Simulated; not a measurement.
**NiTe2 monolayer (2H): phonons and vibrational spectra**

Aim: the phonons of NiTe2 monolayer (2H) at a cell relaxed beforehand at this level. After the zone centre comes a 4×4×1 q mesh on a 20×20×1 k mesh.

Program: an electronic-structure code. Level of theory: DFT PBEsol, scalar-relativistic, plane waves, PAW; PAW set soft_1. Results are calculated unless marked as measured.

**1. The starting structure**

The cell holds 3 atoms: 1 Ni and 2 Te. Its edges and angles: a = 3.627 Å, b = 3.627 Å, c = 31.000 Å, α = 90.0°, β = 90.0°, γ = 120.0°. It derives from NiTe2. Vacuum lies along c.

**2. Modes at Γ**

The cell comes from relaxations at this level that are not shown. The zone centre comes first: it holds the modes that light can see, as far as symmetry allows. No field response is asked, since the mesh shows no gap.

Contents of input.yaml:

```yaml
crystal:
  lattice:
    - [3.6267377545, 0.0, 0.0]
    - [-1.8133688772, 3.1408470283, 0.0]
    - [0.0, 0.0, 31.0]
  atoms:
    - { symbol: Ni, position: [0.3333333333, 0.6666666667, 0.3225806452] }
    - { symbol: Te, position: [0.6666666667, 0.3333333333, 0.3698891835] }
    - { symbol: Te, position: [0.6666666667, 0.3333333333, 0.2752721069] }
  periodic: [true, true, false]
kpoints:
  mp_grid: { grid: [18, 18, 1] }
hamiltonian:
  xc: pbesol
  pseudopotentials: { kind: paw, paw: { folder: soft_1 }, xc_functional: pbe }
scf:
  occupations: { method: methfessel_paxton, width: 0.2 }
output:
  eigenvalues: true
phonons:
  method: dfpt
```

On the command line:

```sh
> dft run input.yaml --threads 4 --pin off --max-ram 16384MiB --backend cpu --events-out ev --progress --plain --runs-dir out
```

Numbers of over 12 decimals in the logs are rounded to 6 here.

The program printed:

```text
Warning: crystal.symmetry: narrowed to the stabiliser of the run's FFT grids — unitary ops 12 → 6. A phonons.method: dfpt run fills in the rows of the dynamical matrix that it does not solve by its symmetry operations, which is exact only for operations that map its FFT grids onto themselves: filled in by any other, the frequencies could depend on the order in which like atoms are typed, or, by more than the grids' own error, on where the crystal sits among the grids' points. Excluded: 6 operations. The run can therefore solve more perturbations, solve them on more k-points, or both, and cost more. [rest of the remark cut]
Engine: dft, aarch64-unknown-linux-gnu
Pseudopotentials: kind: paw
Pseudopotential: Ni, paw, valence charge 18, recommended cutoff 420 eV (normal), soft_1/Ni.paw
Pseudopotential: Te, paw, valence charge 16, recommended cutoff 420 eV (normal), soft_1/Te.paw
Functional definition: PBEsol
  exchange = pbesol_x
  correlation = pbesol_c
Crystal: 3 atoms, lattice volume = 353.122 Å³
Basis set: ecut = 420 eV, 6775 PW (Γ), exchange–correlation on 50×50×432 points (8 copies of the dense FFT grid, shifted against one another)
Bands: 30, of which v1, the nominal top of the filled ones, is band 25 counted from 1 (24 counted from 0)
Symmetry: 12 space group operations
k-points: 91 of 324 (irreducible under 2 space group operations, time reversal used)
Non-local potential: Ni, projectors of the file, l = 0: 3, l = 1: 2, l = 2: 3, l = 3: 1
Non-local potential: Te, projectors of the file, l = 0: 2, l = 1: 2, l = 2: 2, l = 3: 1
PAW form: soft (Blöchl's): semilocal exchange-correlation on the pseudo side does not see the compensation charge
PAW frozen core: Ni, regenerated for the run's functional, and the local potential with it (the file was generated under x = pbe(κ = 0.804, μ = 0.219515), c = pbe(β = 0.066725))
PAW frozen core: Te, regenerated for the run's functional, and the local potential with it (the file was generated under x = pbe(κ = 0.804, μ = 0.219515), c = pbe(β = 0.066725))
PAW one-centre angular grid: Ni, 590 points (default); XC on 64 Gauss nodes
PAW one-centre angular grid: Te, 590 points (default); XC on 64 Gauss nodes
Initial density: superposition of atomic densities (neutral atoms: chi_scale 0, normalization atom)
Initial wavefunctions: pseudopotential atomic-orbital guess
Functional: x = pbesol(κ = 0.804, μ = 0.123457), c = pbesol(β = 0.046)
SCF iter   1: F=—  HF=-19610.765769 eV  |F-HF|=—  |Δ(HF+E_count)|=         —  Δρ=6.40e-2  dr2=1.80e1  ethr=3.10e-3  ⟨swp⟩=16.3  Hψ=20102  notcnv=0
preconditioner: auto → LDOS  [metal: Δε(μ)=0.126 eV  Ē_g=8.890 eV  σ=0.200 eV  W_gap=0.50  n_scr=18 (ndim 8)  ℏωp=9.3 eV  f_vac=0.768  D(μ)=1.37/eV (n_scr^D=8)  β→1.0]
SCF iter   2: F=—  HF=-19613.458276 eV  |F-HF|=—  |Δ(HF+E_count)|=    2.69e0  S|Δr|=    0.00e0  Δρ=1.63e-1  dr2=7.31e1  ethr=3.10e-3  ⟨swp⟩=5.5  Hψ=8660  notcnv=0  defer=24  recentre
SCF iter   3: F=—  HF=-19609.136870 eV  |F-HF|=—  |Δ(HF+E_count)|=    4.32e0  S|Δr|=    0.00e0  Δρ=4.52e-2  dr2=7.35e0  ethr=3.10e-3  ⟨swp⟩=5.2  Hψ=8344  notcnv=0
SCF iter   4: F=—  HF=-19608.316043 eV  |F-HF|=—  |Δ(HF+E_count)|=   8.21e-1  S|Δr|=    0.00e0  Δρ=2.32e-3  dr2=3.81e-2  ethr=3.10e-3  ⟨swp⟩=3.5  Hψ=5629  notcnv=0  defer=20
SCF iter   5: F=—  HF=-19608.321923 eV  |F-HF|=—  |Δ(HF+E_count)|=   5.88e-3  S|Δr|=    0.00e0  Δρ=4.07e-3  dr2=7.82e-2  ethr=7.63e-5  ⟨swp⟩=3.1  Hψ=5782  notcnv=0  defer=10
SCF iter   6: F=—  HF=-19608.316255 eV  |F-HF|=—  |Δ(HF+E_count)|=   5.67e-3  S|Δr|=    0.00e0  Δρ=7.92e-4  dr2=4.67e-3  ethr=7.63e-5  ⟨swp⟩=2.7  Hψ=3959  notcnv=0  defer=10
SCF iter   7: F=—  HF=-19608.316300 eV  |F-HF|=—  |Δ(HF+E_count)|=   4.46e-5  S|Δr|=    0.00e0  Δρ=2.40e-4  dr2=1.87e-4  ethr=9.34e-6  ⟨swp⟩=3.0  Hψ=4703  notcnv=0  defer=10
SCF iter   8: F=—  HF=-19608.316278 eV  |F-HF|=—  |Δ(HF+E_count)|=   2.19e-5  S|Δr|=    0.00e0  Δρ=1.35e-4  dr2=9.26e-5  ethr=3.73e-7  ⟨swp⟩=3.2  Hψ=5365  notcnv=0  defer=10
SCF iter   9: F=—  HF=-19608.316275 eV  |F-HF|=—  |Δ(HF+E_count)|=   2.90e-6  S|Δr|=    0.00e0  Δρ=1.13e-4  dr2=5.68e-5  ethr=1.85e-7  ⟨swp⟩=1.4  Hψ=2971  notcnv=0  defer=10
SCF iter  10: F=—  HF=-19608.316266 eV  |F-HF|=—  |Δ(HF+E_count)|=   8.96e-6  S|Δr|=    0.00e0  Δρ=6.78e-5  dr2=1.91e-5  ethr=1.14e-7  ⟨swp⟩=1.6  Hψ=3035  notcnv=0  defer=10
SCF iter  11: F=—  HF=-19608.316275 eV  |F-HF|=—  |Δ(HF+E_count)|=   9.53e-6  S|Δr|=    0.00e0  Δρ=8.09e-6  dr2=2.50e-7  ethr=3.82e-8  ⟨swp⟩=2.1  Hψ=3487  notcnv=0  defer=10
SCF iter  12: F=—  HF=-19608.316319 eV  |F-HF|=—  |Δ(HF+E_count)|=   4.31e-5  S|Δr|=    0.00e0  Δρ=1.14e-6  dr2=5.22e-9  ethr=4.99e-10  ⟨swp⟩=3.2  Hψ=4950  notcnv=0  defer=11
SCF iter  13: F=—  HF=-19608.316319 eV  |F-HF|=—  |Δ(HF+E_count)|=   1.84e-8  S|Δr|=    0.00e0  Δρ=6.27e-7  dr2=1.51e-9  ethr=1.04e-11  ⟨swp⟩=3.7  Hψ=5975  notcnv=0  defer=11
SCF iter  14: F=—  HF=-19608.316319 eV  |F-HF|=—  |Δ(HF+E_count)|=   1.20e-9  S|Δr|=    0.00e0  Δρ=1.57e-7  dr2=1.59e-10  ethr=3.02e-12  ⟨swp⟩=4.0  Hψ=6158  notcnv=0  defer=11
SCF iter  15: F=-19608.316319 eV  HF=-19608.316319 eV  |F-HF|=1.64e-10  |Δ(HF+E_count)|=  5.35e-10  S|Δr|=    0.00e0  Δρ=4.36e-8  dr2=7.58e-12  ethr=1.00e-12  ⟨swp⟩=16.7  Hψ=24783  notcnv=0
SCF 1 converged in 15 iterations: F = -19608.316319 eV  dr2 = 7.58e-12
  greatest PAW one-centre occupation: 1.001 electrons in one spin orbital (limit 2), on the Ni atom at site 0 (counted from 0), in its partial waves of l = 1
DFPT response loops at Γ: preconditioner auto → none (partly filled bands, converged f_vac=0.772); β = 0.50; Broyden in place of MSR1
SCF converged after 15 iterations
Stability not checked: this state was not tested for a lower state beside it, because cold or Methfessel-Paxton smearing, or corrected tetrahedra, fill the levels in a way that the test cannot read (fill_not_monotonic; see scf.lower_state_search)
Free energy (F): -19608.316319 eV
Harris-Foulkes:  -19608.316319 eV  (|F-HF|=1.64e-10)
Internal energy: -19608.310238 eV  (E = F + TS)
E sigma→0 (E₀):  -19608.314798 eV
Entropy (-TS):   -0.006080 eV (-2.027 meV/atom)
Fermi energy:    -4.048567 eV
Step filling:    the computed levels leave a gap of 0.0300 eV = 0.2 smearing widths at the electron count; against every level under it full and every level over it empty, smearing changes F+E_penalty+E_count by -3.253 meV and its σ→0 estimate by -1.733 meV
--- Per-component energies (eV) ---
  E_band       = -1641.250653
  E_kinetic    = 688.569562
  E_local      = -131634.803636  (includes V_loc(G=0)·N_el)
  E_nonlocal   = 21.744520
  E_hartree    = 65512.646750
  E_xc         = -355.860642
  E_vxc        = -349.979415  (∫ρ·V_xc dr)
  E_paw        = -10810.744652  (= ΣΔE_a)
  E_vpaw       = -1392.076311  (= ΣTr[D̂ρ^β])
  E_aug_tail   = 0.001101  (compensation charges beyond the density's cutoff)
  E_ewald      = 56969.189846
  E_core_change = 0.946912  (= ΣΔE_core)
  E_smearing   = -0.006080  (= −TS)
  E_closure    = 0.000000  (closes the sum)
  Σ components = -19608.316319   (vs F -19608.316319, Δ=0.00e0)
--- Band table (eV; the first three rows and the last of 91) ---
  k-point 0: bands = [... 21 lower, -5.9865, -5.3271, -2.8983, -2.8983, -2.2736, -2.2736, -0.6704 (-0.6717°), -0.2435, ... 1 higher]
  k-point 1: bands = [... 21 lower, -5.9962, -5.2738, -3.1960, -3.0031, -2.5321, -2.2979, -0.6133 (-0.6147°), -0.1928, ... 1 higher]
  k-point 2: bands = [... 21 lower, -6.0279, -5.1405, -3.8208, -3.2802, -3.1355, -2.3641, -0.4731 (-0.4745°), -0.0493, ... 1 higher]
  k-point 90: bands = [... 21 lower, -6.2946, -6.1800, -5.9126, -5.2022, -4.2238, -2.7259, -0.5931, 1.0329, ... 1 higher]
  ° read free of the cell's end (the report's vacuum.weakly_bound_levels)
--- Phonons (Γ-DFPT): 6 representative perturbations + reference, on 91 of 324 k-points (Σ response iterations 33) ---
  ASR residual: 9.084e-5 → 0.000e0 eV/Å²; symmetrization residual: 3.226e-5 eV/Å²
  The last average, over the group as it would stand without the narrowing to the FFT grids, took up to 6.390e-6 eV/Å² of the zone centre's force constants
  ASR residual per site (eV/Å²): 9.08e-5 2.24e-5 1.07e-5
  Γ frequencies (cm⁻¹): 0.00 0.00 0.00 92.79 92.79 145.35 186.19 202.36 202.36
  non-analytic LO–TO correction: not included (Born effective charges unavailable; polar crystals: no LO–TO splitting at Γ)
```

It took 4.7 min on 4 threads of Arm Neoverse V1, shared host; peak memory 3 GiB; 18 min of CPU time.

The column dr2 measures how far the density is from self-consistency, as an energy; F and HF (Harris–Foulkes) agree once it is small.

This run has no spin polarisation, although Ni can carry a moment.

Numbers from this step:

- gap on the k-mesh: 0 eV
- sum-rule residual before enforcement: 9.08e-5 eV/Å²
- point group: -6m2
- area per atom: 3.797 Å²
- highest optical mode at the zone centre (no LO-TO term): 202.4 cm⁻¹
- lowest optical zone-centre mode: 92.79 cm⁻¹

Patterns of degenerate modes are one choice out of their space. The modes at Γ (shares of kinetic energy by element, %):

| mode | frequency (cm⁻¹) | symmetry | Ni % | Te % |
| --- | --- | --- | --- | --- |
| 1 | 0.0 | acoustic | 19 | 81 |
| 2 | 0.0 | acoustic | 19 | 81 |
| 3 | 0.0 | acoustic | 19 | 81 |
| 4 | 92.8 | E'' | 0 | 100 |
| 5 | 92.8 | E'' | 0 | 100 |
| 6 | 145.3 | A1' | 0 | 100 |
| 7 | 186.2 | A2'' | 81 | 19 |
| 8 | 202.4 | E' | 81 | 19 |
| 9 | 202.4 | E' | 81 | 19 |

Displacements in mode 5 (92.8 cm⁻¹), the largest set to 1:
```
Ni1  0.00  0.00  0.00
Te2  1.00  0.47  0.00
Te3 -1.00 -0.47  0.00
```

Displacements in mode 8 (202.4 cm⁻¹), the largest set to 1:
```
Ni1  0.00  1.00  0.00
Te2  0.00 -0.23  0.00
Te3  0.00 -0.23  0.00
```

Before it was imposed, the acoustic sum rule was missed by 9.1e-5 eV/Å². Small misses are needed for a sound result but don't prove that mesh and cutoff are converged. The lowest optical mode is real, 92.8 cm⁻¹.

(Part 1 of 2 ends here.)

[Logs are printed without paths, hosts, clocks, repeated set-up lines and the standing remarks that a program may print on its own settings, such as how far it seeks lower states.]

[Hosts, paths, dates, database ids (printed as entryN), source tags and the programs' standing remarks are cut or masked in the printed files.]
